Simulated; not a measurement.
## Thickness series of a Hf/GaN/NbN junction

How fast does the current through Hf/GaN/NbN fall with each added layer? The lower electrode is Hf hcp(0001), the upper one NbN rock salt(111); the barrier is GaN zinc blende(111) (whole bilayers). In the first transport cell, after relaxation, the nearest pair of electrode and barrier is Hf–N at 2.48 Å, at a slant, at the lower face and N–Ga at 2.46 Å, at a slant, at the upper one. All share a net of side 3.209 Å, which strains the lower electrode by +0.3 %, the upper one by +2.7 % and the barrier by -0.3 %, against typed lattice constants near PBE's. The first steps treat the bulk electrodes alone.

Main program and level: unnamed code; PBE DFT, plane waves, PAW files, in the first sound run; inputs show where later runs differ.

## (1) The structure

It takes space group P6_3/mmc (No. 194, hexagonal). The conventional cell has a = 3.209 Å, b = 3.209 Å, c = 5.040 Å, α = 90.00°, β = 90.00°, γ = 120.00°. Nearest to Hf lie 12 Hf at 3.13 to 3.21 Å.

## (2) Layer spacing of the electrode, 2 atoms, electrode Hf hcp(0001)

The electrode is held to the junction's net and relaxed along the normal; its spacing is used for the ideal lead layers.

Input file input.yaml:

```yaml
crystal:
  lattice:
    - [3.209, 0.0, 0.0]
    - [-1.6045, 2.7790755207, 0.0]
    - [0.0, 0.0, 5.0400578125]
  atoms:
    - { symbol: Hf, position: [0.0, 0.0, 0.0] }
    - { symbol: Hf, position: [0.3333333333, 0.6666666667, 0.5] }
kpoints:
  mp_grid: { grid: [12, 12, 6] }
scf:
  occupations: { method: fermi_dirac, width: 0.1 }
  max_iter: 150
hamiltonian:
  xc: pbe
relax:
  f_tol: 0.01
  max_steps: 40
  cell: { fix: [a, b, angles] }
```

Launch:

```console
$ dft run input.yaml --threads 4 --pin off --max-ram 10240MiB --backend cpu --events-out ev --progress --plain --runs-dir out
```

Numbers of over 12 decimals in the logs are rounded to 6 here.

The log of the run:

```text
Engine: dft, aarch64-unknown-linux-gnu
Pseudopotentials: kind: paw
Pseudopotential: Hf, paw, valence charge 26, recommended cutoff 420 eV (normal), Hf.paw
Functional definition: PBE
  parameter kappa = 0.804
  parameter beta = 0.066725
  exchange = pbe_x(kappa = kappa, mu = beta*pi^2/3)
  correlation = pbe_c(beta = beta)
Crystal: 2 atoms, lattice volume = 44.948 Å³
Basis set: ecut = 420 eV, 881 PW (Γ), exchange–correlation on 48×48×72 points (8 copies of the dense FFT grid, shifted against one another)
Bands: 32, of which v1, the nominal top of the filled ones, is band 26 counted from 1 (25 counted from 0)
Symmetry: 24 space group operations
Space group: P63/mmc (ITA 194), of the structure as read, at distance tolerance 3.6e-5 Å
k-points: 76 of 864
Non-local potential: Hf, projectors of the file, l = 0: 3, l = 1: 2, l = 2: 2, l = 3: 3
PAW form: soft (Blöchl's): semilocal exchange-correlation on the pseudo side does not see the compensation charge
PAW one-centre angular grid: Hf, 590 points (default); XC on 64 Gauss nodes
Initial density: superposition of atomic densities (neutral atoms: chi_scale 0, normalization atom), corrected by the library's trained network
Initial wavefunctions: pseudopotential atomic-orbital guess
Functional: x = pbe(κ = 0.804, μ = 0.219515), c = pbe(β = 0.066725)
SCF iter   1: F=—  HF=-31442.749051 eV  |F-HF|=—  |Δ(HF+E_count)|=         —  Δρ=2.87e-3  dr2=1.79e-3  ethr=1.77e-3  ⟨swp⟩=4.4  Hψ=7970  notcnv=0
preconditioner: auto → Kerker (q_TF=auto, 2.795 Å⁻¹)  [metal: Δε(μ)=0.004 eV  Ē_g=17.570 eV  σ=0.100 eV  W_gap=0.01  n_scr=22 (ndim 8)  ℏωp=38.4 eV  f_vac=0.000  D(μ)=1.67/eV (n_scr^D=22)]
SCF iter   2: F=—  HF=-31442.749393 eV  |F-HF|=—  |Δ(HF+E_count)|=   3.41e-4  Δρ=1.80e-3  dr2=7.85e-4  ethr=3.45e-6  ⟨swp⟩=2.7  Hψ=4974  notcnv=0
SCF iter   3: F=—  HF=-31442.749609 eV  |F-HF|=—  |Δ(HF+E_count)|=   2.16e-4  Δρ=2.79e-4  dr2=3.20e-5  ethr=1.51e-6  ⟨swp⟩=2.2  Hψ=3042  notcnv=0
SCF iter   4: F=—  HF=-31442.749620 eV  |F-HF|=—  |Δ(HF+E_count)|=   1.07e-5  Δρ=1.43e-4  dr2=5.00e-6  ethr=6.15e-8  ⟨swp⟩=2.1  Hψ=4358  notcnv=0
SCF iter   5: F=—  HF=-31442.749617 eV  |F-HF|=—  |Δ(HF+E_count)|=   2.08e-6  Δρ=5.13e-5  dr2=6.46e-7  ethr=9.62e-9  ⟨swp⟩=2.1  Hψ=3899  notcnv=0
SCF iter   6: F=-31442.749618 eV  HF=-31442.749618 eV  |F-HF|=1.10e-8  |Δ(HF+E_count)|=   4.20e-7  Δρ=1.37e-5  dr2=4.37e-8  ethr=1.92e-10  ⟨swp⟩=5.5  Hψ=10563  notcnv=0
SCF 1 converged in 6 iterations: F = -31442.749618 eV  dr2 = 4.37e-8
  greatest PAW one-centre occupation: 0.998 electrons in one spin orbital (limit 2), on the Hf atom at site 1 (counted from 0), in its partial waves of l = 0
relax step   1: F+E_penalty+E_count = -31442.74961791 eV  Δ(F+E_penalty+E_count) = +0.000e0 eV  max|allowed force component| = 2.776e-17 eV/Å  Δτ_max = 0.0000 Å  P = +0.406 GPa  Ω = 44.948 Å³  fix = [a, b, alpha, beta, gamma]  reactions: a +0.060, b +0.060 GPa  (6 SCF iters, dr2 threshold 1.00e-7 eV, accepted)
Crystal: 2 atoms, lattice volume = 45.404 Å³
Initial density: handed on by an earlier stage of this run
Initial wavefunctions: those handed on with the density
iter 1 solved again at ethr=5.07e-8 eV; its pass at ethr=3.10e-3 eV (dr2=2.64e-5 eV) is discarded
SCF iter   1: F=—  HF=-31442.749780 eV  |F-HF|=—  |Δ(HF+E_count)|=         —  Δρ=4.45e-4  dr2=3.86e-5  ethr=5.07e-8  ⟨swp⟩=3.0  Hψ=13059  notcnv=0
preconditioner: auto → Kerker (q_TF=auto, 2.791 Å⁻¹)  [metal: Δε(μ)=0.008 eV  Ē_g=17.576 eV  σ=0.100 eV  W_gap=0.02  n_scr=22 (ndim 8)  ℏωp=38.2 eV  f_vac=0.000  D(μ)=1.68/eV (n_scr^D=22)]
SCF iter   2: F=—  HF=-31442.749804 eV  |F-HF|=—  |Δ(HF+E_count)|=   2.46e-5  Δρ=2.46e-4  dr2=1.50e-5  ethr=5.07e-8  ⟨swp⟩=2.0  Hψ=4357  notcnv=0
SCF iter   3: F=—  HF=-31442.749804 eV  |F-HF|=—  |Δ(HF+E_count)|=   3.82e-8  Δρ=9.40e-5  dr2=3.36e-6  ethr=2.89e-8  ⟨swp⟩=2.0  Hψ=3620  notcnv=0
SCF iter   4: F=—  HF=-31442.749803 eV  |F-HF|=—  |Δ(HF+E_count)|=   1.13e-6  Δρ=3.96e-5  dr2=5.25e-7  ethr=6.45e-9  ⟨swp⟩=2.0  Hψ=4414  notcnv=0
SCF iter   5: F=-31442.749803 eV  HF=-31442.749803 eV  |F-HF|=2.14e-8  |Δ(HF+E_count)|=   2.32e-7  Δρ=6.66e-6  dr2=1.99e-8  ethr=3.85e-10  ⟨swp⟩=4.7  Hψ=9367  notcnv=0
SCF 2 converged in 5 iterations: F = -31442.749803 eV  dr2 = 1.99e-8
relax step   2: F+E_penalty+E_count = -31442.74980293 eV  Δ(F+E_penalty+E_count) = -1.850e-4 eV  max|allowed force component| = 1.480e-16 eV/Å  Δτ_max = 0.0000 Å  P = -0.698 GPa  Ω = 45.404 Å³  energy of the carried Pulay correction = -1.260e-4 eV  fix = [a, b, alpha, beta, gamma]  reactions: a -0.616, b -0.616 GPa  (5 SCF iters, dr2 threshold 2.00e-7 eV, accepted)
Crystal: 2 atoms, lattice volume = 45.203 Å³
iter 1 solved again at ethr=7.51e-9 eV; its pass at ethr=3.10e-3 eV (dr2=3.91e-6 eV) is discarded
SCF iter   1: F=—  HF=-31442.750381 eV  |F-HF|=—  |Δ(HF+E_count)|=         —  Δρ=1.96e-4  dr2=7.43e-6  ethr=7.51e-9  ⟨swp⟩=3.1  Hψ=12878  notcnv=0
preconditioner: auto → Kerker (q_TF=auto, 2.793 Å⁻¹)  [metal: Δε(μ)=0.007 eV  Ē_g=17.572 eV  σ=0.100 eV  W_gap=0.02  n_scr=22 (ndim 8)  ℏωp=38.3 eV  f_vac=0.000  D(μ)=1.68/eV (n_scr^D=22)]
SCF iter   2: F=—  HF=-31442.750409 eV  |F-HF|=—  |Δ(HF+E_count)|=   2.77e-5  Δρ=1.09e-4  dr2=2.93e-6  ethr=7.51e-9  ⟨swp⟩=2.0  Hψ=4405  notcnv=0
SCF iter   3: F=—  HF=-31442.750409 eV  |F-HF|=—  |Δ(HF+E_count)|=   1.31e-7  Δρ=4.32e-5  dr2=6.81e-7  ethr=5.63e-9  ⟨swp⟩=2.0  Hψ=3579  notcnv=0
SCF iter   4: F=-31442.750409 eV  HF=-31442.750409 eV  |F-HF|=7.17e-8  |Δ(HF+E_count)|=   1.82e-7  Δρ=1.77e-5  dr2=9.90e-8  ethr=3.85e-10  ⟨swp⟩=3.3  Hψ=10942  notcnv=0
SCF 3 converged in 4 iterations: F = -31442.750409 eV  dr2 = 9.90e-8
relax step   3: F+E_penalty+E_count = -31442.75040907 eV  Δ(F+E_penalty+E_count) = -6.061e-4 eV  max|allowed force component| = 1.850e-17 eV/Å  Δτ_max = 0.0000 Å  P = -0.220 GPa  Ω = 45.203 Å³  energy of the carried Pulay correction = -7.071e-5 eV  fix = [a, b, alpha, beta, gamma]  reactions: a -0.323, b -0.323 GPa  (4 SCF iters, dr2 threshold 2.00e-7 eV, accepted)
Initial wavefunctions: pseudopotential atomic-orbital guess (no wavefunctions were taken with the density)
iter 1 solved again at ethr=3.50e-9 eV; its pass at ethr=3.10e-3 eV (dr2=1.82e-6 eV) is discarded
SCF iter   1: F=—  HF=-31442.750453 eV  |F-HF|=—  |Δ(HF+E_count)|=         —  Δρ=1.94e-5  dr2=1.02e-7  ethr=3.50e-9  ⟨swp⟩=4.1  Hψ=16621  notcnv=0
preconditioner: auto → Kerker (q_TF=auto, 2.793 Å⁻¹)  [metal: Δε(μ)=0.006 eV  Ē_g=17.575 eV  σ=0.100 eV  W_gap=0.02  n_scr=22 (ndim 8)  ℏωp=38.3 eV  f_vac=0.000  D(μ)=1.68/eV (n_scr^D=22)]
SCF iter   2: F=—  HF=-31442.750482 eV  |F-HF|=—  |Δ(HF+E_count)|=   2.90e-5  Δρ=1.28e-5  dr2=5.52e-8  ethr=1.96e-10  ⟨swp⟩=2.0  Hψ=3819  notcnv=0
SCF iter   3: F=—  HF=-31442.750482 eV  |F-HF|=—  |Δ(HF+E_count)|=   9.82e-9  Δρ=4.98e-6  dr2=1.12e-8  ethr=1.06e-10  ⟨swp⟩=2.0  Hψ=4408  notcnv=0
SCF iter   4: F=—  HF=-31442.750482 eV  |F-HF|=—  |Δ(HF+E_count)|=   1.63e-9  Δρ=1.87e-6  dr2=1.70e-9  ethr=2.15e-11  ⟨swp⟩=2.0  Hψ=4410  notcnv=0
SCF iter   5: F=—  HF=-31442.750482 eV  |F-HF|=—  |Δ(HF+E_count)|=  4.15e-10  Δρ=3.68e-7  dr2=8.73e-11  ethr=3.26e-12  ⟨swp⟩=2.0  Hψ=4380  notcnv=0
SCF iter   6: F=-31442.750482 eV  HF=-31442.750482 eV  |F-HF|=1.09e-11  |Δ(HF+E_count)|=  1.46e-11  Δρ=8.92e-8  dr2=3.86e-12  ethr=1.00e-12  ⟨swp⟩=6.5  Hψ=12198  notcnv=0
SCF 4 converged in 6 iterations: F = -31442.750482 eV  dr2 = 3.86e-12
relax step   4: F+E_penalty+E_count = -31442.75048160 eV  Δ(F+E_penalty+E_count) = -7.253e-5 eV  max|allowed force component| = 9.252e-18 eV/Å  Δτ_max = 0.0000 Å  P = -0.219 GPa  Ω = 45.203 Å³  fix = [a, b, alpha, beta, gamma]  reactions: a -0.323, b -0.323 GPa  stress off target by 1.15e-2 GPa on what of the cell is left free  SCF on the basis re-selected at this cell (its energy is not comparable with the rows above)  (6 SCF iters)
basis re-selected at this cell: Δ(F+E_penalty+E_count) = -7.253e-5 eV, ΔP = +0.000 GPa vs the last step (what re-selecting the basis moved, of the pressure what is left beyond the Pulay correction that the steps carried, after the strain that the cell walked since its last selection, with what the two solves' SCF thresholds leave and, on support functions, any second-order correction that the steps lacked; it is no m [...]
SCF converged after 6 iterations
Free energy (F): -31442.750482 eV
Harris-Foulkes:  -31442.750482 eV  (|F-HF|=1.09e-11)
Internal energy: -31442.693209 eV  (E = F + TS)
E sigma→0 (E₀):  -31442.721845 eV
Entropy (-TS):   -0.057273 eV (-28.636 meV/atom)
Fermi energy:    19.670647 eV
--- Per-component energies (eV) ---
  E_band       = 59.936785
  E_kinetic    = 847.739084
  E_local      = -10197.412266  (includes V_loc(G=0)·N_el)
  E_nonlocal   = -2488.771560
  E_hartree    = 4793.200936
  E_xc         = -600.049844
  E_vxc        = -532.148646  (∫ρ·V_xc dr)
  E_paw        = -13855.474866  (= ΣΔE_a)
  E_vpaw       = 2844.128295  (= ΣTr[D̂ρ^β])
  E_aug_tail   = -0.000002  (compensation charges beyond the density's cutoff)
  E_ewald      = -9941.924691
  E_smearing   = -0.057273  (= −TS)
  E_closure    = 0.000000  (closes the sum)
  Σ components = -31442.750482   (vs F -31442.750482, Δ=0.00e0)
--- Forces (eV/Å), atoms counted from 1 ---
  atom   1  Hf     0.00000000     0.00000000     0.00000000
  atom   2  Hf     0.00000000     0.00000000     0.00000000
  max |Σ_I F_I| component: 3.70e-17 eV/Å
--- Stress (GPa, compression-positive) ---
       -0.323270       0.000000       0.000000
       -0.000000      -0.323270       0.000000
        0.000000       0.000000      -0.011517
  P = ⅓ Tr σ = -0.2194 GPa (-2.194 kbar)
--- Relaxed structure (3 steps of the walk, 3 accepted, 1 SCFs on fresh bases) ---
  F+E_penalty+E_count = -31442.75048160 eV   max|allowed force component| = 9.252e-18 eV/Å   (the final SCF, on the basis selected at the relaxed cell)
  cell:  # Å, volume = 45.2030 Å³
    - [3.209000, 0, 0.0]
    - [-1.604500, 2.779076, 0.0]
    - [0.0, 0.0, 5.068703]
  atoms:
    - { symbol: Hf, position: [9.251858539620026e-18, -5.0885221963063393e-17, 0.0] }
    - { symbol: Hf, position: [0.333333, 0.666667, 0.500000] }
```

Wall time 5.6 s (4 threads of Arm Neoverse V1, shared host); peak memory 0.41 GiB.

The steps of the relaxation:

| step | energy less that of the first step (eV) | largest force component (eV/Å) | pressure (GPa) | volume (Å³) |
| --- | --- | --- | --- | --- |
| 1 | 0.0000 | 0.0000 | 0.41 | 44.95 |
| 2 | -0.0002 | 0.0000 | -0.70 | 45.40 |
| 3 | -0.0008 | 0.0000 | -0.22 | 45.20 |
| 4* | -0.0009 | 0.0000 | -0.22 | 45.20 |

Relaxation steps marked * repeat the geometry before them on a plane-wave basis chosen anew for their cell, so energy and pressure can jump there.

Forces are held to the 24 operations that the run works with; a distortion that breaks them can't arise in this run.

| conventional cell, symmetrised | before | after | change |
| --- | --- | --- | --- |
| a (Å) | 3.209 | 3.209 | -0.0 % |
| b (Å) | 3.209 | 3.209 | -0.0 % |
| c (Å) | 5.040 | 5.069 | +0.6 % |
| volume (Å³/atom) | 22.47 | 22.60 | +0.6 % |

Final coordinates:

```xyz
2
Lattice="3.2090 0.0000 0.0000 -1.6045 2.7791 0.0000 0.0000 0.0000 5.0687" Properties=species:S:1:pos:R:3 pbc="T T T"
Hf    0.0000    0.0000    0.0000
Hf    0.0000    1.8527    2.5344
```

Numbers from this step:

```yaml
free_energy: -31442.7505 eV
fermi_energy: 19.67 eV
pressure: -0.2194 GPa
```

## (3) The strained electrode, 6 atoms, electrode NbN rock salt(111)

System of this step: NbN. It takes space group R-3m (No. 166, trigonal). Conventional cell: a = 3.209 Å, b = 3.209 Å, c = 7.512 Å, α = 90.00°, β = 90.00°, γ = 120.00°. Nearest to Nb lie 6 N at 2.24 Å. N has 6 Nb at 2.24 Å nearest. Farther neighbours and most contacts between anions are not listed.

The electrode is held to the junction's net and relaxed along the normal; its spacing is used for the ideal lead layers.

input.yaml, the sections that differ from step 2:

```yaml
crystal:
  lattice:
    - [3.209, 0.0, 0.0]
    - [-1.6045, 2.7790755207, 0.0]
    - [0.0, 0.0, 7.5123409589]
  atoms:
    - { symbol: Nb, position: [0.0, 0.0, 0.0] }
    - { symbol: "N", position: [0.3333333333, 0.6666666667, 0.1666666667] }
    - { symbol: Nb, position: [0.6666666667, 0.3333333333, 0.3333333333] }
    - { symbol: "N", position: [0.0, 0.0, 0.5] }
    - { symbol: Nb, position: [0.3333333333, 0.6666666667, 0.6666666667] }
    - { symbol: "N", position: [0.6666666667, 0.3333333333, 0.8333333333] }
kpoints:
  mp_grid: { grid: [12, 12, 4] }
# scf, hamiltonian, relax: as in step 2
```

The log of the run:

```text
[...]
Crystal: 6 atoms, lattice volume = 66.995 Å³
Basis set: ecut = 420 eV, 1345 PW (Γ), exchange–correlation on 48×48×108 points (8 copies of the dense FFT grid, shifted against one another)
Bands: 33, of which v1, the nominal top of the filled ones, is band 27 counted from 1 (26 counted from 0)
Symmetry: 36 space group operations
[...]
k-points: 69 of 576
[...]
SCF iter   1: F=—  HF=-14814.571267 eV  |F-HF|=—  |Δ(HF+E_count)|=         —  Δρ=2.22e-3  dr2=1.34e-3  ethr=1.77e-3  ⟨swp⟩=5.3  Hψ=19969  notcnv=0  defer=5
automatic band count: the SCF goes on with 39 bands, as 33 were too few: the levels above may hold too much charge
[...]
SCF iter   2: F=—  HF=-14814.570683 eV  |F-HF|=—  |Δ(HF+E_count)|=   5.84e-4  Δρ=1.38e-3  dr2=6.52e-4  ethr=2.48e-6  ⟨swp⟩=2.0  Hψ=4599  notcnv=0  defer=6
[...]
SCF iter   6: F=-14814.570939 eV  HF=-14814.570939 eV  |F-HF|=1.19e-9  |Δ(HF+E_count)|=   3.84e-8  Δρ=2.21e-6  dr2=1.51e-9  ethr=1.70e-10  ⟨swp⟩=2.0  Hψ=8880  notcnv=0
SCF 1 converged in 6 iterations: F = -14814.570939 eV  dr2 = 1.51e-9
[...]
relax step   1: F+E_penalty+E_count = -14814.57093884 eV  Δ(F+E_penalty+E_count) = +0.000e0 eV  max|allowed force component| = 4.573e-27 eV/Å  Δτ_max = 0.0000 Å  P = -9.228 GPa  Ω = 66.995 Å³  fix = [a, b, alpha, beta, gamma]  reactions: a -11.801, b -11.801 GPa  (6 SCF iters, dr2 threshold 1.00e-7 eV, accepted)
Crystal: 6 atoms, lattice volume = 65.916 Å³
Bands: 39, of which v1, the nominal top of the filled ones, is band 27 counted from 1 (26 counted from 0)
[...]
SCF iter   6: F=-14814.579103 eV  HF=-14814.579103 eV  |F-HF|=3.09e-10  |Δ(HF+E_count)|=   1.42e-9  Δρ=1.42e-6  dr2=1.24e-9  ethr=5.09e-11  ⟨swp⟩=1.4  Hψ=7416  notcnv=0
SCF 2 converged in 6 iterations: F = -14814.579103 eV  dr2 = 1.24e-9
relax step   2: F+E_penalty+E_count = -14814.57910345 eV  Δ(F+E_penalty+E_count) = -8.165e-3 eV  max|allowed force component| = 1.722e-27 eV/Å  Δτ_max = 0.0000 Å  P = -4.670 GPa  Ω = 65.916 Å³  energy of the carried Pulay correction = +2.776e-3 eV  fix = [a, b, alpha, beta, gamma]  reactions: a -8.273, b -8.273 GPa  (6 SCF iters, dr2 threshold 6.00e-7 eV, accepted)
Crystal: 6 atoms, lattice volume = 66.330 Å³
[...]
SCF iter   6: F=-14814.581252 eV  HF=-14814.581252 eV  |F-HF|=1.07e-10  |Δ(HF+E_count)|=  7.46e-11  Δρ=7.45e-7  dr2=3.13e-10  ethr=1.00e-11  ⟨swp⟩=1.0  Hψ=7238  notcnv=0
SCF 3 converged in 6 iterations: F = -14814.581252 eV  dr2 = 3.13e-10
relax step   3: F+E_penalty+E_count = -14814.58125205 eV  Δ(F+E_penalty+E_count) = -2.149e-3 eV  max|allowed force component| = 2.220e-27 eV/Å  Δτ_max = 0.0000 Å  P = -6.463 GPa  Ω = 66.330 Å³  energy of the carried Pulay correction = +1.707e-3 eV  fix = [a, b, alpha, beta, gamma]  reactions: a -9.676, b -9.676 GPa  (6 SCF iters, dr2 threshold 6.00e-7 eV, accepted)
[...]
relax step   4: F+E_penalty+E_count = -14814.57968820 eV  Δ(F+E_penalty+E_count) = +1.564e-3 eV  max|allowed force component| = 7.488e-26 eV/Å  Δτ_max = 0.0000 Å  P = -6.500 GPa  Ω = 66.330 Å³  fix = [a, b, alpha, beta, gamma]  reactions: a -9.697, b -9.697 GPa  stress off target by 1.05e-1 GPa on what of the cell is left free  SCF on the basis re-selected at this cell (its energy is not comparable with the rows above)  (8 SCF iters)
[...]
relax step   5: F+E_penalty+E_count = -14814.57973735 eV  Δ(F+E_penalty+E_count) = -4.915e-5 eV  max|allowed force component| = 5.341e-26 eV/Å  Δτ_max = 0.0000 Å  P = -6.428 GPa  Ω = 66.313 Å³  energy of the carried Pulay correction = +4.354e-5 eV  fix = [a, b, alpha, beta, gamma]  reactions: a -9.641, b -9.641 GPa  (6 SCF iters, dr2 threshold 2.77e-8 eV, accepted)
[...]
SCF iter   1: F=—  HF=-14814.579712 eV  |F-HF|=—  |Δ(HF+E_count)|=         —  Δρ=1.55e-6  dr2=3.94e-10  ethr=1.05e-7  ⟨swp⟩=2.6  Hψ=16417  notcnv=0
eigensolver tolerance schedule: the retry pair's looser diagonalisation over-reported the residual by 143895.49 of it (diagonalisation noise at an unbounded share of the residual, at the tolerance the schedule requests for it); recorded, not acted on — ethr = c·dr2/N_el stays at c = 1.0e-1
SCF iter   2: F=—  HF=-14814.579708 eV  |F-HF|=—  |Δ(HF+E_count)|=   4.31e-6  Δρ=6.69e-7  dr2=4.26e-11  ethr=1.00e-12  ⟨swp⟩=3.6  Hψ=6633  notcnv=0
[...]
SCF iter   7: F=-14814.579708 eV  HF=-14814.579708 eV  |F-HF|=5.46e-12  |Δ(HF+E_count)|=  7.28e-12  Δρ=9.21e-11  dr2=5.29e-18  ethr=1.00e-12  ⟨swp⟩=1.1  Hψ=5678  notcnv=0
SCF 6 converged in 7 iterations: F = -14814.579708 eV  dr2 = 5.29e-18
relax step   6: F+E_penalty+E_count = -14814.57970797 eV  Δ(F+E_penalty+E_count) = +2.939e-5 eV  max|allowed force component| = 4.189e-26 eV/Å  Δτ_max = 0.0000 Å  P = -6.428 GPa  Ω = 66.313 Å³  fix = [a, b, alpha, beta, gamma]  reactions: a -9.641, b -9.641 GPa  stress off target by 2.34e-3 GPa on what of the cell is left free  SCF on the basis re-selected at this cell (its energy is not comparable with the rows above)  (7 SCF iters)
[...]
SCF converged after 7 iterations
Free energy (F): -14814.579708 eV
[...]
Internal energy: -14814.474150 eV  (E = F + TS)
E sigma→0 (E₀):  -14814.526929 eV
Entropy (-TS):   -0.105558 eV (-17.593 meV/atom)
Fermi energy:    19.638033 eV
[...]
--- Stress (GPa, compression-positive) ---
       -9.641497       0.000000       0.000000
        0.000000      -9.641497       0.000000
       -0.000000       0.000000      -0.002344
  P = ⅓ Tr σ = -6.4284 GPa (-64.284 kbar)
--- Relaxed structure (4 steps of the walk, 4 accepted, 2 SCFs on fresh bases) ---
[...]
cell:  # Å, volume = 66.3126 Å³
    - [3.209000, 0, 0]
    - [-1.604500, 2.779076, 0]
    - [0, 0, 7.435773]
  atoms:
    - { symbol: Nb, position: [0, 0, 0] }
    - { symbol: N, position: [0.333333, 0.666667, 0.166667] }
    - { symbol: Nb, position: [0.666667, 0.333333, 0.333333] }
    - { symbol: N, position: [0, 0, 0.5] }
    - { symbol: Nb, position: [0.333333, 0.666667, 0.666667] }
    - { symbol: N, position: [0.666667, 0.333333, 0.833333] }
```

Elapsed: 14 s, on 4 threads; peak memory 0.47 GiB; 51 s of CPU time.

Step by step:

| step | energy less that of the first step (eV) | largest force component (eV/Å) | pressure (GPa) | volume (Å³) |
| --- | --- | --- | --- | --- |
| 1 | 0.0000 | 0.0000 | -9.23 | 67.00 |
| 2 | -0.0082 | 0.0000 | -4.67 | 65.92 |
| 3 | -0.0103 | 0.0000 | -6.46 | 66.33 |
| 4* | -0.0087 | 0.0000 | -6.50 | 66.33 |
| 5 | -0.0088 | 0.0000 | -6.43 | 66.31 |
| 6* | -0.0088 | 0.0000 | -6.43 | 66.31 |

Relaxation steps marked * repeat the geometry before them on a plane-wave basis chosen anew for their cell, so energy and pressure can jump there.

The run keeps the 36 symmetry operations that it works with, so distortions that break them were not tested.

| conventional cell, symmetrised | before | after | change |
| --- | --- | --- | --- |
| a (Å) | 3.209 | 3.209 | -0.0 % |
| b (Å) | 3.209 | 3.209 | -0.0 % |
| c (Å) | 7.512 | 7.436 | -1.0 % |
| volume (Å³/atom) | 11.17 | 11.05 | -1.0 % |

Final coordinates:

```xyz
6
Lattice="3.2090 0.0000 0.0000 -1.6045 2.7791 0.0000 0.0000 0.0000 7.4358" Properties=species:S:1:pos:R:3 pbc="T T T"
Nb    0.0000    0.0000    0.0000
N     0.0000    1.8527    1.2393
Nb    1.6045    0.9264    2.4786
N     0.0000    0.0000    3.7179
Nb    0.0000    1.8527    4.9572
N     1.6045    0.9264    6.1965
```

Numbers from this step:

| Item | Value |
| --- | --- |
| free energy | -14814.5797 eV |
| Fermi energy | 19.64 eV |
| pressure | -6.428 GPa |

The cell shrank by 1.0 % in volume.

(Continued in part 2 of 6.)

[Logs are printed without paths, hosts, clocks, repeated set-up lines and the standing remarks that a program may print on its own settings, such as how far it seeks lower states.]

[Hosts, paths, dates, database ids (printed as entryN), source tags and the programs' standing remarks are cut or masked in the printed files.]
